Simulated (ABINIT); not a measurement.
**H2Pb (P-3m1): from the cell to the phonon bands**

How does H2Pb (P-3m1) vibrate, and is this structure a minimum?

Program: ABINIT 10.8.3. Level of theory: DFT LDA, scalar-relativistic, plane waves, HGH norm-conserving pseudopotentials. Results are calculated unless marked as measured.

The structure was built from a prototype and need not be the compound's stable phase.

**1. Starting point**

The structure is trigonal, space group P-3m1 (No. 164). The conventional cell has a = 3.663 Å, b = 3.663 Å, c = 5.860 Å, α = 90.00°, β = 90.00°, γ = 120.00°. Pb has 6 H at 2.57 Å nearest. Nearest to H lie 3 Pb at 2.57 Å. Farther neighbours are not listed.

Coordinates:

```
Pb H
1.0
     3.66278    0.00000    0.00000
    -1.83139    3.17206    0.00000
     0.00000    0.00000    5.86044
Pb H
1 2
Direct
  0.00000 0.00000 0.00000
  0.33333 0.66667 0.25000
  0.66667 0.33333 0.75000
```

**2. A first look**

A first run with smearing and empty bands tells whether the crystal has a gap, which decides between fixed occupations and smearing later on.

probe.abi

```
# ground state
tolvrs 1.0d-08
prtden 1
prtwf 1

# basis, mesh and filling
ecut 35.0
ixc 7
ngkpt 6 6 4
nshiftk 1
shiftk 0.0 0.0 0.0
istwfk *1
occopt 7
tsmear 0.005
nband 8
nstep 100
diemac 9.0
prtebands 0
prtgsr 0
useylm 1

# cell and atoms
acell 6.921645973 6.921645973 11.07463356
rprim 
    1.0 0.0 0.0
    -0.5000000007 0.8660254034 0.0
    0.0 0.0 1.0
ntypat 2
znucl 82 1
natom 3
typat 1 2 2
xred 
    0.0 0.0 0.0
    1/3 2/3 0.25
    2/3 1/3 0.75
pp_dirpath "./pseudo"
pseudos "Pb.hgh, H.hgh"
```

Run with:

```
$ OMP_NUM_THREADS=1 mpirun -n 4 abinit probe.abi > probe.log
```

Numbers of over 12 decimals in the logs are rounded to 6 here.

probe.abo, the main output file:

```text
[banners, grids, parts of the stress and lines that vanish by symmetry left out]
- input  file    -> probe.abi
- output file    -> probe.abo
- root for input  files -> probei
[...]
Symmetries : space group P-3 m 1 (#164); Bravais hP (primitive hexag.)
[...]
mpw =        4595          nfft =       96000          nkpt =          24
[...]
== DATASET  1 ==================================================================
[...]
cutoff_energies: {ecut:  35.0, pawecutdg:  -1.0, }
[...]
Exchange-correlation functional for the present dataset will be:
  LDA: Perdew-Wang 92 LSD fit to Ceperley-Alder data - ixc=7
[...]
ETOT  1  -4.698012    -4.698E+00 1.826E-02 2.273E+01
 ETOT  2  -4.707727    -9.715E-03 3.056E-05 7.659E+00
 ETOT  3  -4.708053    -3.262E-04 1.123E-05 4.487E-01
 ETOT  4  -4.708085    -3.215E-05 3.296E-06 1.924E-01
 ETOT  5  -4.708095    -9.903E-06 4.126E-07 1.265E-03
 ETOT  6  -4.708095    -3.375E-08 1.299E-08 5.115E-05
 ETOT  7  -4.708095    -1.162E-09 2.736E-09 1.064E-06
 ETOT  8  -4.708095    -6.262E-11 1.547E-10 5.699E-09
 At SCF step    8       vres2   =  5.70E-09 < tolvrs=  1.00E-08 =>converged.
[...]
sigma(1 1)=  1.47740839E-04  sigma(3 2)=  0.00000000E+00
  sigma(2 2)=  1.47740839E-04  sigma(3 1)=  0.00000000E+00
  sigma(3 3)=  2.51357718E-04  sigma(2 1)=  4.03638998E-13
[...]
convergence: {deltae: -6.262E-11, res2:  5.699E-09, residm:  1.547E-10, diffor: null, }
etotal    :  -4.70809510E+00
[...]
sigma(1 1)=  1.47740839E-04  sigma(3 2)=  0.00000000E+00
  sigma(2 2)=  1.47740839E-04  sigma(3 1)=  0.00000000E+00
  sigma(3 3)=  2.51357718E-04  sigma(2 1)=  4.03638998E-13
[...]
- sigma(1 1)=  4.34668555E+00  sigma(3 2)=  0.00000000E+00
- sigma(2 2)=  4.34668556E+00  sigma(3 1)=  0.00000000E+00
- sigma(3 3)=  7.39519937E+00  sigma(2 1)=  1.18754693E-08
[...]
fcart     -0.0000000000E+00 -1.9165839046E-27 -0.0000000000E+00
           strten      1.4774083886E-04  1.4774083931E-04  2.5135771762E-04
================================================================================

[key lines of the parts left out:]
pressure_GPa:  -5.3629E+00
```

Run time: 6 s. Hardware: 4 MPI ranks of Arm Neoverse V1, shared host.

Read from the output:

| Item | Value |
| --- | --- |
| volume per atom | 22.70 Å³ |
| pressure | -5.363 GPa |
| gap on the k-mesh | 0 eV |

No gap opens on this mesh, so smearing is kept; the printed pressure holds the stress of the finite basis too.

**3. Rough relaxation**

The typed start is rough, so a first relaxation with smearing and loose thresholds takes it towards rest cheaply.

prerelax.abi

```
# relaxation
ionmov 2
optcell 2
dilatmx 1.15
chkdilatmx 0
ntime 40
tolmxf 3.0d-04
tolvrs 1.0d-10
prtwf 0
prtden 0
chksymtnons 0

# basis, mesh and filling
ecut 35.0
ecutsm 3.0
ixc 7
ngkpt 6 6 4
nshiftk 1
shiftk 0.0 0.0 0.0
istwfk *1
occopt 7
tsmear 0.005
nband 8
nstep 100
diemac 1000000.0
prtebands 0
prtgsr 0
useylm 1

# cell and atoms
acell 6.921645973 6.921645973 11.07463356
rprim 
    1.0 0.0 0.0
    -0.5000000007 0.8660254034 0.0
    0.0 0.0 1.0
ntypat 2
znucl 82 1
natom 3
typat 1 2 2
xred 
    0.0 0.0 0.0
    1/3 2/3 0.25
    2/3 1/3 0.75
pp_dirpath "./pseudo"
pseudos "Pb.hgh, H.hgh"
```

Run with:

```
$ OMP_NUM_THREADS=1 mpirun -n 4 abinit prerelax.abi > prerelax.log
```

prerelax.abo, the main output file:

```text
[banners, grids, parts of the stress and lines that vanish by symmetry left out]
- input  file    -> prerelax.abi
- output file    -> prerelax.abo
- root for input  files -> prerelaxi
[...]
Symmetries : space group P-3 m 1 (#164); Bravais hP (primitive hexag.)
[...]
mpw =        6946          nfft =      145800          nkpt =          24
[...]
== DATASET  1 ==================================================================
[...]
cutoff_energies: {ecut:  35.0, pawecutdg:  -1.0, }
[...]
Exchange-correlation functional for the present dataset will be:
  LDA: Perdew-Wang 92 LSD fit to Ceperley-Alder data - ixc=7
[...]
ETOT  1  -4.699326    -4.699E+00 1.579E-02 3.595E+01
 ETOT  2  -4.707472    -8.146E-03 9.073E-06 1.203E+01
 ETOT  3  -4.707802    -3.297E-04 8.446E-06 1.334E+00
 ETOT  4  -4.707826    -2.423E-05 3.425E-06 6.310E-01
 ETOT  5  -4.707842    -1.639E-05 8.282E-07 1.492E-02
[...]
ETOT  6  -4.747844     4.441E-15 3.514E-15 1.715E-11
 At SCF step    6       vres2   =  1.71E-11 < tolvrs=  1.00E-10 =>converged.
[...]
sigma(1 1)= -1.02007810E-06  sigma(3 2)=  0.00000000E+00
  sigma(2 2)= -1.02007711E-06  sigma(3 1)=  0.00000000E+00
  sigma(3 3)= -8.00597486E-07  sigma(2 1)=  9.04086579E-13
[...]
convergence: {deltae:  4.441E-15, res2:  1.715E-11, residm:  3.514E-15, diffor: null, }
etotal    :  -4.74784449E+00
[...]
At Broyd/MD step  19, gradients are converged :
[...]
sigma(1 1)= -1.02007810E-06  sigma(3 2)=  0.00000000E+00
  sigma(2 2)= -1.02007711E-06  sigma(3 1)=  0.00000000E+00
  sigma(3 3)= -8.00597486E-07  sigma(2 1)=  9.04086579E-13
[...]
- sigma(1 1)= -3.00117338E-02  sigma(3 2)=  0.00000000E+00
- sigma(2 2)= -3.00117046E-02  sigma(3 1)=  0.00000000E+00
- sigma(3 3)= -2.35543913E-02  sigma(2 1)=  2.65991455E-08
[...]
fcart     -0.0000000000E+00  5.7473858279E-27 -0.0000000000E+00
           strten     -1.0200780983E-06 -1.0200771053E-06 -8.0059748625E-07
================================================================================

[key lines of the parts left out:]
pressure_GPa:   2.7859E-02
Total energy (etotal) [Ha]= -4.74784448967315E+00
```

Elapsed: 2.5 min, on 4 MPI ranks; 10 min of CPU time.

Relaxation path:

| step | energy less that of the first step (eV) | largest force (eV/Å) | volume (Å³) |
| --- | --- | --- | --- |
| 1 | 0.0000 | 0.8993 | 68.09 |
| 2 | -0.0521 | 0.8694 | 67.03 |
| 3 | -0.6037 | 0.1046 | 46.66 |
| 4 | -0.6312 | 0.3157 | 49.78 |
| 5 | -0.6622 | 0.2641 | 49.26 |
| 6 | -0.8629 | 0.2847 | 44.71 |
| 7 | -0.8987 | 0.3043 | 44.23 |
| 8 | 0.8099 | 0.2657 | 45.71 |
| 9 | -1.0022 | 0.3784 | 40.64 |
| 10 | -1.0165 | 0.3223 | 38.99 |
| 11 | -1.0159 | 0.3414 | 39.76 |
| 12 | -1.0158 | 0.3402 | 40.26 |
| 13 | -1.0129 | 0.2775 | 41.96 |
| 14 | -1.0161 | 0.2183 | 42.42 |
| 15 | -1.0411 | 0.0974 | 41.95 |
| 16 | -1.0863 | 0.0140 | 38.95 |
| 17 | -1.0883 | 0.0153 | 38.27 |
| 18 | -1.0885 | 0.0033 | 38.24 |
| 19 | -1.0885 | 0.0006 | 38.16 |

| cell as run | before | after | change |
| --- | --- | --- | --- |
| a (Å) | 3.663 | 3.664 | +0.0 % |
| b (Å) | 3.663 | 3.664 | +0.0 % |
| c (Å) | 5.860 | 3.282 | -44.0 % |
| volume (Å³/atom) | 22.70 | 12.72 | -44.0 % |

The atoms that moved most (Å, as changes of fractional coordinates times the final cell):

| atom | dx | dy | dz | length |
| --- | --- | --- | --- | --- |
| H2 | 0.000 | 0.000 | -0.046 | 0.046 |
| H3 | 0.000 | 0.000 | 0.046 | 0.046 |

The relaxed structure:

```
Pb H
1.0
     3.66429    0.00000    0.00000
    -1.83214    3.17336    0.00000
     0.00000    0.00000    3.28170
Pb H
1 2
Direct
  0.00000 0.00000 0.00000
  0.33333 0.66667 0.23596
  0.66667 0.33333 0.76404
```

Numbers from this step:

| Item | Value |
| --- | --- |
| volume per atom | 12.72 Å³ |
| pressure | 0.02786 GPa |

The volume changes by -44.0 % in this run and stands -44.0 % from the first cell.

**4. Rough relaxation**

The cell changed much, so the rough relaxation is repeated on a basis made for the new cell.

Changes to prerelax.abi since step 3:

```diff
@@ -16,3 +16,3 @@
 ixc 7
-ngkpt 6 6 4
+ngkpt 6 6 6
 nshiftk 1
@@ -30,6 +30,6 @@
 # cell and atoms
-acell 6.921645973 6.921645973 11.07463356
+acell 6.924495236 6.924495236 6.201508769
 rprim 
     1.0 0.0 0.0
-    -0.5000000007 0.8660254034 0.0
+    -0.5000000004 0.8660254036 0.0
     0.0 0.0 1.0
@@ -41,4 +41,4 @@
     0.0 0.0 0.0
-    1/3 2/3 0.25
-    2/3 1/3 0.75
+    1/3 2/3 0.2359560161
+    2/3 1/3 0.7640439839
 pp_dirpath "./pseudo"
```

prerelax.abo, the main output file:

```text
[banners, grids, parts of the stress and lines that vanish by symmetry left out]
- input  file    -> prerelax.abi
- output file    -> prerelax.abo
- root for input  files -> prerelaxi
[...]
Symmetries : space group P-3 m 1 (#164); Bravais hP (primitive hexag.)
[...]
mpw =        3894          nfft =       81000          nkpt =          34
[...]
== DATASET  1 ==================================================================
[...]
cutoff_energies: {ecut:  35.0, pawecutdg:  -1.0, }
[...]
Exchange-correlation functional for the present dataset will be:
  LDA: Perdew-Wang 92 LSD fit to Ceperley-Alder data - ixc=7
[...]
ETOT  1  -4.738209    -4.738E+00 1.855E-02 1.881E+01
 ETOT  2  -4.745651    -7.442E-03 4.506E-04 6.461E-01
 ETOT  3  -4.745697    -4.612E-05 1.723E-05 2.432E-02
 ETOT  4  -4.745700    -3.036E-06 1.938E-06 1.635E-03
 ETOT  5  -4.745700    -1.006E-07 2.364E-07 7.705E-06
[...]
ETOT  6  -4.746911    -6.573E-14 2.470E-10 4.149E-12
 At SCF step    6       vres2   =  4.15E-12 < tolvrs=  1.00E-10 =>converged.
[...]
sigma(1 1)= -3.49758217E-07  sigma(3 2)=  0.00000000E+00
  sigma(2 2)= -3.49757748E-07  sigma(3 1)=  0.00000000E+00
  sigma(3 3)=  1.65693317E-06  sigma(2 1)=  5.08622043E-13
[...]
convergence: {deltae: -6.573E-14, res2:  4.149E-12, residm:  2.470E-10, diffor: null, }
etotal    :  -4.74691057E+00
[...]
At Broyd/MD step   7, gradients are converged :
[...]
sigma(1 1)= -3.49758217E-07  sigma(3 2)=  0.00000000E+00
  sigma(2 2)= -3.49757748E-07  sigma(3 1)=  0.00000000E+00
  sigma(3 3)=  1.65693317E-06  sigma(2 1)=  5.08622043E-13
[...]
- sigma(1 1)= -1.02902420E-02  sigma(3 2)=  0.00000000E+00
- sigma(2 2)= -1.02902282E-02  sigma(3 1)=  0.00000000E+00
- sigma(3 3)=  4.87486569E-02  sigma(2 1)=  1.49641771E-08
[...]
fcart     -0.0000000000E+00  9.8814105106E-28  1.8070036208E-20
           strten     -3.4975821668E-07 -3.4975774763E-07  1.6569331707E-06
================================================================================

[key lines of the parts left out:]
pressure_GPa:  -9.3894E-03
Total energy (etotal) [Ha]= -4.74691057102414E+00
```

Wall time 42 s (4 MPI ranks); 2.8 min of CPU time.

The steps of the relaxation:

| step | energy less that of the first step (eV) | largest force (eV/Å) | volume (Å³) |
| --- | --- | --- | --- |
| 1 | 0.0000 | 0.0542 | 38.16 |
| 2 | -0.0019 | 0.0569 | 38.13 |
| 3 | -0.0279 | 0.0737 | 37.47 |
| 4 | -0.0294 | 0.0615 | 37.72 |
| 5 | -0.0307 | 0.0534 | 37.84 |
| 6 | -0.0329 | 0.0158 | 38.42 |
| 7 | -0.0329 | 0.0126 | 38.47 |

| conventional cell, symmetrised | before | after | change |
| --- | --- | --- | --- |
| a (Å) | 3.664 | 3.552 | -3.1 % |
| b (Å) | 3.664 | 3.552 | -3.1 % |
| c (Å) | 3.282 | 3.521 | +7.3 % |
| volume (Å³/atom) | 12.72 | 12.82 | +0.8 % |

The atoms that moved most (Å, as changes of fractional coordinates times the final cell):

| atom | dx | dy | dz | length |
| --- | --- | --- | --- | --- |
| H2 | 0.000 | 0.000 | 0.026 | 0.026 |
| H3 | 0.000 | 0.000 | -0.026 | 0.026 |

The relaxed structure:

```xyz
3
Lattice="3.5521 0.0000 0.0000 -1.7761 3.0762 0.0000 0.0000 0.0000 3.5206" Properties=species:S:1:pos:R:3 pbc="T T T"
Pb    0.0000    0.0000    0.0000
H     0.0000    2.0508    0.8565
H     1.7761    1.0254    2.6641
```

This step gave:

```yaml
volume_per_atom: 12.82 Å³
pressure: -0.009389 GPa
```

The volume changes by +0.8 % in this run and stands -43.5 % from the first cell.

**5. Relaxing the cell and atoms**

The harmonic expansion needs vanishing forces, and a free crystal bears no stress, so cell and atoms are brought to rest. Stress is more sensitive to the basis than forces are: the last 3 Ha under the cutoff are smoothed with ecutsm, and the cutoff is raised above that of the later runs.

relax.abi

```
# relaxation
ionmov 2
optcell 2
dilatmx 1.08
ntime 40
tolmxf 1.0d-05
tolvrs 1.0d-14
prtwf 0
prtden 0
chksymtnons 0

# basis, mesh and filling
ecut 43.0
ecutsm 3.0
ixc 7
ngkpt 9 9 8
nshiftk 1
shiftk 0.0 0.0 0.0
istwfk *1
occopt 7
tsmear 0.01
nband 8
nstep 100
diemac 1000000.0
prtebands 0
prtgsr 0
useylm 1

# cell and atoms
acell 6.712561555 6.712561555 6.652956425
rprim 
    1.0 0.0 0.0
    -0.5000000002 0.8660254037 0.0
    0.0 0.0 1.0
ntypat 2
znucl 82 1
natom 3
typat 1 2 2
xred 
    0.0 0.0 0.0
    1/3 2/3 0.2432727651
    2/3 1/3 0.7567272349
pp_dirpath "./pseudo"
pseudos "Pb.hgh, H.hgh"
```

Run with:

```
$ OMP_NUM_THREADS=1 mpirun -n 4 abinit relax.abi > relax.log
```

relax.abo, the main output file:

```text
[banners, grids, parts of the stress and lines that vanish by symmetry left out]
- input  file    -> relax.abi
- output file    -> relax.abo
- root for input  files -> relaxi
[...]
Symmetries : space group P-3 m 1 (#164); Bravais hP (primitive hexag.)
[...]
mpw =        4430          nfft =       91125          nkpt =          81
[...]
== DATASET  1 ==================================================================
[...]
cutoff_energies: {ecut:  43.0, pawecutdg:  -1.0, }
[...]
Exchange-correlation functional for the present dataset will be:
  LDA: Perdew-Wang 92 LSD fit to Ceperley-Alder data - ixc=7
[...]
ETOT  1  -4.740937    -4.741E+00 2.419E-02 2.244E+01
 ETOT  2  -4.748262    -7.324E-03 6.360E-04 8.599E-01
 ETOT  3  -4.748306    -4.440E-05 9.909E-05 3.464E-02
 ETOT  4  -4.748308    -2.124E-06 2.980E-05 2.526E-03
 ETOT  5  -4.748308    -1.304E-07 6.155E-05 8.427E-06
[...]
At SCF step   10       vres2   =  8.01E-16 < tolvrs=  1.00E-14 =>converged.
[...]
sigma(1 1)= -7.05849912E-05  sigma(3 2)=  0.00000000E+00
  sigma(2 2)= -7.05849910E-05  sigma(3 1)=  0.00000000E+00
  sigma(3 3)=  5.31328340E-05  sigma(2 1)=  2.38090575E-13
[...]
convergence: {deltae:  8.438E-14, res2:  8.007E-16, residm:  2.118E-06, diffor: null, }
etotal    :  -4.74830822E+00
[...]
ETOT  1  -4.748397    -4.748E+00 2.334E-04 6.190E-02
[...]
At SCF step    8       vres2   =  2.45E-15 < tolvrs=  1.00E-14 =>converged.
[...]
sigma(1 1)= -5.90805331E-05  sigma(3 2)=  0.00000000E+00
  sigma(2 2)= -5.90805329E-05  sigma(3 1)=  0.00000000E+00
  sigma(3 3)=  5.40768927E-05  sigma(2 1)=  2.39410117E-13
[...]
convergence: {deltae:  3.464E-14, res2:  2.450E-15, residm:  6.067E-08, diffor: null, }
etotal    :  -4.74840177E+00
[...]
ETOT  1  -4.748508    -4.749E+00 2.605E+07 3.273E+00
[...]
At SCF step    9       vres2   =  7.28E-16 < tolvrs=  1.00E-14 =>converged.
[...]
sigma(1 1)=  1.91827835E-05  sigma(3 2)=  0.00000000E+00
  sigma(2 2)=  1.91827838E-05  sigma(3 1)=  0.00000000E+00
  sigma(3 3)=  5.59375686E-05  sigma(2 1)=  2.49197860E-13
[...]
convergence: {deltae: -1.155E-13, res2:  7.275E-16, residm:  1.492E-08, diffor: null, }
etotal    :  -4.74876782E+00
[...]
ETOT  1  -4.748804    -4.749E+00 9.044E-02 3.718E-02
[...]
At SCF step    8       vres2   =  1.63E-15 < tolvrs=  1.00E-14 =>converged.
[...]
sigma(1 1)=  2.41619441E-05  sigma(3 2)=  0.00000000E+00
  sigma(2 2)=  2.41619443E-05  sigma(3 1)=  0.00000000E+00
  sigma(3 3)=  5.26239234E-05  sigma(2 1)=  2.50769437E-13
[...]
convergence: {deltae: -3.464E-14, res2:  1.627E-15, residm:  8.638E-07, diffor: null, }
etotal    :  -4.74880647E+00
[...]
ETOT  1  -4.748943    -4.749E+00 1.069E+03 7.581E-01
[...]
sigma(1 1)=  3.09584691E-05  sigma(3 2)=  0.00000000E+00
  sigma(2 2)=  3.09584693E-05  sigma(3 1)=  0.00000000E+00
[...]
convergence: {deltae:  5.151E-14, res2:  3.964E-16, residm:  3.792E-05, diffor: null, }
etotal    :  -4.74899147E+00
[...]
ETOT  1  -4.749027    -4.749E+00 6.444E-02 7.214E-02
[...]
convergence: {deltae: -9.770E-15, res2:  2.409E-15, residm:  1.129E-02, diffor: null, }
etotal    :  -4.74903638E+00
[...]
ETOT  1  -4.749040    -4.749E+00 2.235E-03 7.727E-02
[...]
convergence: {deltae: -3.286E-14, res2:  1.556E-15, residm:  3.679E-12, diffor: null, }
etotal    :  -4.74904821E+00
[...]
ETOT  1  -4.749048    -4.749E+00 5.121E-04 1.051E-03
[...]
convergence: {deltae: -4.796E-14, res2:  5.340E-15, residm:  1.687E-13, diffor: null, }
etotal    :  -4.74904833E+00
[...]
ETOT  1  -4.749048    -4.749E+00 6.487E-10 1.996E-05
[...]
convergence: {deltae: -1.306E-13, res2:  2.064E-16, residm:  1.737E-15, diffor: null, }
etotal    :  -4.74904834E+00
[...]
ETOT  1  -4.749048    -4.749E+00 7.377E-09 1.458E-03
[...]
convergence: {deltae:  1.688E-14, res2:  7.282E-17, residm:  1.635E-13, diffor: null, }
etotal    :  -4.74904846E+00
[...]
ETOT  1  -4.749048    -4.749E+00 1.545E-09 1.024E-03
[...]
convergence: {deltae: -2.220E-14, res2:  5.507E-17, residm:  2.356E-13, diffor: null, }
etotal    :  -4.74904856E+00
[...]
ETOT  1  -4.749049    -4.749E+00 4.598E-09 5.288E-04
[...]
At SCF step    7       vres2   =  4.89E-15 < tolvrs=  1.00E-14 =>converged.
[...]
sigma(2 2)= -3.97626428E-07  sigma(3 1)=  0.00000000E+00
  sigma(3 3)=  2.00791312E-07  sigma(2 1)=  2.60674543E-13
[...]
convergence: {deltae: -2.487E-14, res2:  4.891E-15, residm:  4.071E-13, diffor: null, }
etotal    :  -4.74904863E+00
[...]
ETOT  1  -4.749049    -4.749E+00 2.277E-08 3.874E-05
[...]
ETOT  6  -4.749049     1.599E-14 1.796E-14 6.690E-14
 ETOT  7  -4.749049    -3.109E-14 3.574E-15 5.555E-16
 At SCF step    7       vres2   =  5.56E-16 < tolvrs=  1.00E-14 =>converged.
[...]
sigma(1 1)= -9.09233025E-08  sigma(3 2)=  0.00000000E+00
  sigma(2 2)= -9.09230823E-08  sigma(3 1)=  0.00000000E+00
  sigma(3 3)=  5.71910687E-08  sigma(2 1)=  2.60728266E-13
[...]
convergence: {deltae: -3.109E-14, res2:  5.555E-16, residm:  3.574E-15, diffor: null, }
etotal    :  -4.74904865E+00
[...]
At Broyd/MD step  13, gradients are converged :
[...]
sigma(1 1)= -9.09233025E-08  sigma(3 2)=  0.00000000E+00
  sigma(2 2)= -9.09230823E-08  sigma(3 1)=  0.00000000E+00
  sigma(3 3)=  5.71910687E-08  sigma(2 1)=  2.60728266E-13
[...]
- sigma(1 1)= -2.67505591E-03  sigma(3 2)=  0.00000000E+00
- sigma(2 2)= -2.67504944E-03  sigma(3 1)=  0.00000000E+00
- sigma(3 3)=  1.68261933E-03  sigma(2 1)=  7.67089042E-09
[...]
fcart     -0.0000000000E+00 -0.0000000000E+00 -0.0000000000E+00
           strten     -9.0923302475E-08 -9.0923082319E-08  5.7191068721E-08
================================================================================

[key lines of the parts left out:]
pressure_GPa:   1.2225E-03
Total energy (etotal) [Ha]= -4.74904864611329E+00
```

Wall time 3.8 min (4 MPI ranks).

Relaxation path:

| step | energy less that of the first step (eV) | largest force (eV/Å) | volume (Å³) |
| --- | --- | --- | --- |
| 1 | 0.0000 | 0.0049 | 38.47 |
| 2 | -0.0025 | 0.0108 | 38.57 |
| 3 | -0.0125 | 0.0474 | 39.22 |
| 4 | -0.0136 | 0.0469 | 39.19 |
| 5 | -0.0186 | 0.0296 | 38.59 |
| 6 | -0.0198 | 0.0149 | 38.19 |
| 7 | -0.0201 | 0.0046 | 37.98 |
| 8 | -0.0201 | 0.0041 | 37.98 |
| 9 | -0.0201 | 0.0040 | 37.98 |
| 10 | -0.0201 | 0.0027 | 37.98 |
| 11 | -0.0201 | 0.0013 | 37.99 |
| 12 | -0.0201 | 0.0000 | 38.00 |
| 13 | -0.0201 | 0.0001 | 38.00 |

| conventional cell, symmetrised | before | after | change |
| --- | --- | --- | --- |
| a (Å) | 3.552 | 3.622 | +2.0 % |
| b (Å) | 3.552 | 3.622 | +2.0 % |
| c (Å) | 3.521 | 3.344 | -5.0 % |
| volume (Å³/atom) | 12.82 | 12.67 | -1.2 % |

The atoms that moved most (Å, as changes of fractional coordinates times the final cell):

| atom | dx | dy | dz | length |
| --- | --- | --- | --- | --- |
| H2 | 0.000 | 0.000 | -0.010 | 0.010 |
| H3 | 0.000 | 0.000 | 0.010 | 0.010 |

The relaxed structure:

```xyz
3
Lattice="3.6224 0.0000 0.0000 -1.8112 3.1371 0.0000 0.0000 0.0000 3.3439" Properties=species:S:1:pos:R:3 pbc="T T T"
Pb    0.0000    0.0000    0.0000
H     0.0000    2.0914    0.8030
H     1.8112    1.0457    2.5408
```

Numbers from this step:

```yaml
volume_per_atom: 12.67 Å³
pressure: 0.001222 GPa
```

The volume changes by -1.2 % in this run and stands -44.2 % from the first cell.

(Continued in part 2 of 5.)

[Host names and launcher messages were left out of these logs when they were recorded.]

[Logs are printed without paths, hosts, clocks, repeated set-up lines and the standing remarks that a program may print on its own settings, such as how far it seeks lower states.]

[Hosts, paths, dates, database ids (printed as entryN), source tags and the programs' standing remarks are cut or masked in the printed files.]
